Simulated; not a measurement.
Entries from a set of simulations; values are calculated unless marked as measured.

## Simulated STM of Ta(100)-c(2x2)-Pb, hollow site

The cell holds 11 atoms: 10 Ta and 1 Pb. Its edges and angles: a = 4.681 Å, b = 4.681 Å, c = 25.835 Å, α = 90.0°, β = 90.0°, γ = 90.0°. Vacuum lies along c.

```
Ta Pb
1.0
     4.68105    0.00000    0.00000
     0.00000    4.68105    0.00000
     0.00000    0.00000   25.83517
Ta Pb
10 1
Direct
  0.00000 0.00000 0.32901
  0.50000 0.50000 0.32901
  0.00000 0.50000 0.39307
  0.50000 0.00000 0.39307
  0.00000 0.00000 0.45529
  0.50000 0.50000 0.45529
  0.00000 0.50000 0.51847
  0.50000 0.00000 0.51971
  0.00000 0.00000 0.57738
  0.50000 0.50000 0.57738
  0.50000 0.00000 0.64583
```

```yaml
method: plane-wave DFT, PBEsol, built-in PAW; Tersoff-Hamann images (and 3 further levels or steps)
program: unnamed code
settings_of_one_run: cutoff 420 eV, 14×14×1 k-mesh, Fermi-Dirac occupations, smearing width 0.05 eV, surface Ta(100)-c(2x2)-Pb, hollow site, biases (-0.3, -1, -2, 0.3, 1, 2) V, heights (3, 4.5) Å
cost: 6 runs, 7 min in all on 4 threads of Arm Neoverse V1, shared host (the runs of this entry)
notes: The program’s warnings: xc potential rough in thin density. The in-plane cell was held at the value typed in, not relaxed. Spin-orbit coupling is left out, which matters for the bands of elements this heavy.
work_function: 4.59 eV
filled_states_sample_bias_minus_0p3_v_setpoint_the_mean_density_at_3_a: corrugation 0.97 Å, highest over Pb
filled_states_sample_bias_minus_0p3_v_setpoint_the_mean_density_at_4p5_a: corrugation 0.56 Å, highest over Pb
filled_states_sample_bias_minus_1_v_setpoint_the_mean_density_at_3_a: corrugation 0.93 Å, highest over Pb
filled_states_sample_bias_minus_1_v_setpoint_the_mean_density_at_4p5_a: corrugation 0.53 Å, highest over Pb
filled_states_sample_bias_minus_2_v_setpoint_the_mean_density_at_3_a: corrugation 0.96 Å, highest over Pb
filled_states_sample_bias_minus_2_v_setpoint_the_mean_density_at_4p5_a: corrugation 0.56 Å, highest over Pb
empty_states_sample_bias_plus_0p3_v_setpoint_the_mean_density_at_3_a: corrugation 1.0 Å, highest over Pb
empty_states_sample_bias_plus_0p3_v_setpoint_the_mean_density_at_4p5_a: corrugation 0.60 Å, highest over Pb
empty_states_sample_bias_plus_1_v_setpoint_the_mean_density_at_3_a: corrugation 1.5 Å, highest over Pb
empty_states_sample_bias_plus_1_v_setpoint_the_mean_density_at_4p5_a: corrugation 0.81 Å, highest over Pb
empty_states_sample_bias_plus_2_v_setpoint_the_mean_density_at_4p5_a: corrugation 0.74 Å, highest over Pb
```

The bright spots lie over Pb in the filled states and over Pb in the empty states, with corrugations from 0.53 to 1.5 Å. Between 3 and 5 Å the density falls as exp(−2κz) with κ from 0.94 to 1.32 Å⁻¹, so the current drops by a factor of 6.6 to 14 per ångström.

[Logs are printed without paths, hosts, clocks, repeated set-up lines and the standing remarks that a program may print on its own settings, such as how far it seeks lower states.]

[Hosts, paths, dates, database ids (printed as entryN), source tags and the programs' standing remarks are cut or masked in the printed files.]
